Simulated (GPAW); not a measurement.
# Screening of a field by 1T-BiTeBr monolayer, part 2 of 3

How does 1T-BiTeBr monolayer screen a perpendicular field?

GPAW 26.7.0; GPAW, PAW setups; layer in a repeated cell with vacuum, relaxation of atoms and in-plane cell (the session's first sound run).

So far. Step 5 (Field on): The dipole is now 0.0204 e Å, against 0.070 in the run without a field.

## (6) In a field

Level of this step: GPAW, PAW setups; slab in vacuum (GPAW).

File run.py:

```python
import json
import numpy as np
from ase import Atoms
from gpaw import GPAW, PW
from gpaw.external import ConstantElectricField

slab = Atoms(
    ['Br', 'Bi', 'Te'],
    positions=[
        [2.17039, 1.25307, 9.00000],
        [-0.00000, 0.00000, 10.81917],
        [0.00000, 2.50616, 12.56767]],
    cell=[[4.34079, -0.0, 0.0], [-2.17039, 3.75923, 0.0], [0.0, 0.0, 21.5677]],
    pbc=[True, True, False])

slab.calc = GPAW(mode=PW(400), xc='PBE', kpts={'size': (9, 9, 1), 'gamma': True},
                 occupations={'name': 'fermi-dirac', 'width': 0.05}, nbands='160%',
                 convergence={'density': 1e-05}, maxiter=200,
                 poissonsolver={'dipolelayer': 'xy'},
                 external=ConstantElectricField(-0.05, [0, 0, 1]),
                 symmetry={'tolerance': 1e-3}, txt='slab.txt')
result = {}
energy = slab.get_potential_energy()
fermi = slab.calc.get_fermi_level()
v = slab.calc.get_electrostatic_potential().mean((0, 1)) - fermi
n = slab.calc.get_pseudo_density().mean((0, 1))
L = slab.cell[2, 2]
z = np.arange(len(v)) * L / len(v)
low, high = slab.positions[:, 2].min(), slab.positions[:, 2].max()
below, above = np.interp([low - 6.8, high + 6.8], z, v)
slopes = [np.interp(x, z, np.gradient(v, z)) for x in (low - 6.8, high + 6.8)]
eps = np.array([[slab.calc.get_eigenvalues(k, s) for k in range(len(slab.calc.get_ibz_k_points()))]
                for s in range(slab.calc.get_number_of_spins())]) - fermi
top, bottom = eps[eps < 0].max(), eps[eps > 0].min()
dipole = slab.get_dipole_moment()[2]
print(f'energy {energy:.4f} eV, Fermi level {fermi:.4f} eV, dipole {dipole:.5f} e A')
print(f'potential 6.8 A off the faces, from the Fermi level: lower {below:.4f} eV, upper {above:.4f} eV')
print(f'slope of the potential there: lower {slopes[0]:.5f}, upper {slopes[1]:.5f} eV/A')
print(f'nearest levels on the mesh: {top:.4f} and {bottom:.4f} eV')
print('magnetic moment', round(slab.get_magnetic_moment(), 3))
result.update(energy=energy, fermi=fermi, dipole=dipole, below=below, above=above, slopes=slopes, edges=[top, bottom],
              z=z.tolist(), v=v.tolist(), n=n.tolist(), positions=slab.positions.tolist(),
              forces=slab.get_forces(apply_constraint=False).tolist(), moments=slab.get_magnetic_moments().tolist())
json.dump(result, open('result.json', 'w'))
```

On the command line:

```
$ OMP_NUM_THREADS=1 OPENBLAS_NUM_THREADS=1 python run.py
```

The program printed:

```text
energy -10.9238 eV, Fermi level -2.5143 eV, dipole 0.04542 e A
potential 6.8 A off the faces, from the Fermi level: lower 5.5925 eV, upper 5.0888 eV
slope of the potential there: lower 0.00002, upper -0.00002 eV/A
nearest levels on the mesh: -0.8554 and 0.7429 eV
magnetic moment 0.0
```

The job ended after 2 min (1 thread of Arm Neoverse V1, shared host; peak memory 0.37 GiB).

Table of electrostatic potential energy of an electron (without an applied field's), less the Fermi level, planar mean by z:

```
z (Å)  electrostatic potential energy of an electron (without an applied field's), less the Fermi level, planar mean (eV)
  0.0                                                                                                                5.34
  0.5                                                                                                                5.59
  1.0                                                                                                                5.59
  1.5                                                                                                                5.59
  2.0                                                                                                                5.59
  2.5                                                                                                                5.59
  3.0                                                                                                                5.59
  3.5                                                                                                                5.59
  4.0                                                                                                                5.59
  4.5                                                                                                                5.59
  5.0                                                                                                                5.59
  5.5                                                                                                                5.59
  6.0                                                                                                                5.59
  6.5                                                                                                                5.58
  7.0                                                                                                                5.53
  7.5                                                                                                                5.29
  8.0                                                                                                                4.13
  8.5                                                                                                              -0.867
  9.0                                                                                                               -7.87
  9.5                                                                                                               -2.66
 10.0                                                                                                               -1.71
 10.5                                                                                                               -9.56
 11.0                                                                                                               -12.1
 11.5                                                                                                               -4.49
 12.0                                                                                                               -5.20
 12.5                                                                                                               -12.2
 13.0                                                                                                               -5.69
 13.5                                                                                                                1.85
 14.0                                                                                                                4.26
 14.5                                                                                                                4.88
 15.0                                                                                                                5.04
 15.5                                                                                                                5.08
 16.0                                                                                                                5.09
 16.5                                                                                                                5.09
 17.0                                                                                                                5.09
 17.5                                                                                                                5.09
 18.0                                                                                                                5.09
 18.5                                                                                                                5.09
 19.0                                                                                                                5.09
 19.5                                                                                                                5.09
 20.0                                                                                                                5.09
 20.5                                                                                                                5.09
 21.0                                                                                                                5.09
```

## (7) Field on

run.py, as its differences from that of step 6:

```diff
@@ -19,3 +19,3 @@
                  poissonsolver={'dipolelayer': 'xy'},
-                 external=ConstantElectricField(-0.05, [0, 0, 1]),
+                 external=ConstantElectricField(0.05, [0, 0, 1]),
                  symmetry={'tolerance': 1e-3}, txt='slab.txt')
```

The program printed:

```text
energy -10.9308 eV, Fermi level -2.4963 eV, dipole 0.09542 e A
potential 6.8 A off the faces, from the Fermi level: lower 5.8462 eV, upper 4.7882 eV
slope of the potential there: lower 0.00002, upper -0.00002 eV/A
nearest levels on the mesh: -0.8533 and 0.7404 eV
magnetic moment 0.0
```

The job ended after 2.1 min (1 thread; peak memory 0.37 GiB).

Table of electrostatic potential energy of an electron (without an applied field's), less the Fermi level, planar mean by z:

```
z (Å)  electrostatic potential energy of an electron (without an applied field's), less the Fermi level, planar mean (eV)
    0                                                                                                                5.32
    1                                                                                                                5.85
    2                                                                                                                5.85
    3                                                                                                                5.85
    4                                                                                                                5.85
    5                                                                                                                5.85
    6                                                                                                                5.84
    7                                                                                                                5.78
    8                                                                                                                4.36
    9                                                                                                               -7.71
   10                                                                                                               -1.63
   11                                                                                                               -12.1
   12                                                                                                               -5.32
   13                                                                                                               -5.90
   14                                                                                                                3.98
   15                                                                                                                4.74
   16                                                                                                                4.79
   17                                                                                                                4.79
   18                                                                                                                4.79
   19                                                                                                                4.79
   20                                                                                                                4.79
   21                                                                                                                4.79
```

## (8) Field on

run.py, as its differences from that of step 7:

```diff
@@ -19,3 +19,3 @@
                  poissonsolver={'dipolelayer': 'xy'},
-                 external=ConstantElectricField(0.05, [0, 0, 1]),
+                 external=ConstantElectricField(0.1, [0, 0, 1]),
                  symmetry={'tolerance': 1e-3}, txt='slab.txt')
```

The program printed:

```text
energy -10.9362 eV, Fermi level -2.4882 eV, dipole 0.12040 e A
potential 6.8 A off the faces, from the Fermi level: lower 5.9742 eV, upper 4.6391 eV
slope of the potential there: lower 0.00002, upper -0.00002 eV/A
nearest levels on the mesh: -0.8516 and 0.7397 eV
magnetic moment 0.0
```

It took 1.9 min on 1 thread; peak memory 0.37 GiB.

Table of electrostatic potential energy of an electron (without an applied field's), less the Fermi level, planar mean by z:

```
z (Å)  electrostatic potential energy of an electron (without an applied field's), less the Fermi level, planar mean (eV)
  0.0                                                                                                                5.31
  0.5                                                                                                                5.97
  1.0                                                                                                                5.97
  1.5                                                                                                                5.97
  2.0                                                                                                                5.97
  2.5                                                                                                                5.97
  3.0                                                                                                                5.97
  3.5                                                                                                                5.97
  4.0                                                                                                                5.97
  4.5                                                                                                                5.97
  5.0                                                                                                                5.97
  5.5                                                                                                                5.97
  6.0                                                                                                                5.97
  6.5                                                                                                                5.96
  7.0                                                                                                                5.91
  7.5                                                                                                                5.66
  8.0                                                                                                                4.47
  8.5                                                                                                              -0.564
  9.0                                                                                                               -7.62
  9.5                                                                                                               -2.49
 10.0                                                                                                               -1.60
 10.5                                                                                                               -9.52
 11.0                                                                                                               -12.1
 11.5                                                                                                               -4.59
 12.0                                                                                                               -5.38
 12.5                                                                                                               -12.5
 13.0                                                                                                               -6.01
 13.5                                                                                                                1.48
 14.0                                                                                                                3.84
 14.5                                                                                                                4.45
 15.0                                                                                                                4.59
 15.5                                                                                                                4.63
 16.0                                                                                                                4.64
 16.5                                                                                                                4.64
 17.0                                                                                                                4.64
 17.5                                                                                                                4.64
 18.0                                                                                                                4.64
 18.5                                                                                                                4.64
 19.0                                                                                                                4.64
 19.5                                                                                                                4.64
 20.0                                                                                                                4.64
 20.5                                                                                                                4.64
 21.0                                                                                                                4.64
```

The dipole is now 0.120 e Å, against 0.070 in the run without a field.

(Continued in part 3 of 3.)

[Logs are printed without paths, hosts, clocks, repeated set-up lines and the standing remarks that a program may print on its own settings, such as how far it seeks lower states.]

[Hosts, paths, dates, database ids (printed as entryN), source tags and the programs' standing remarks are cut or masked in the printed files.]
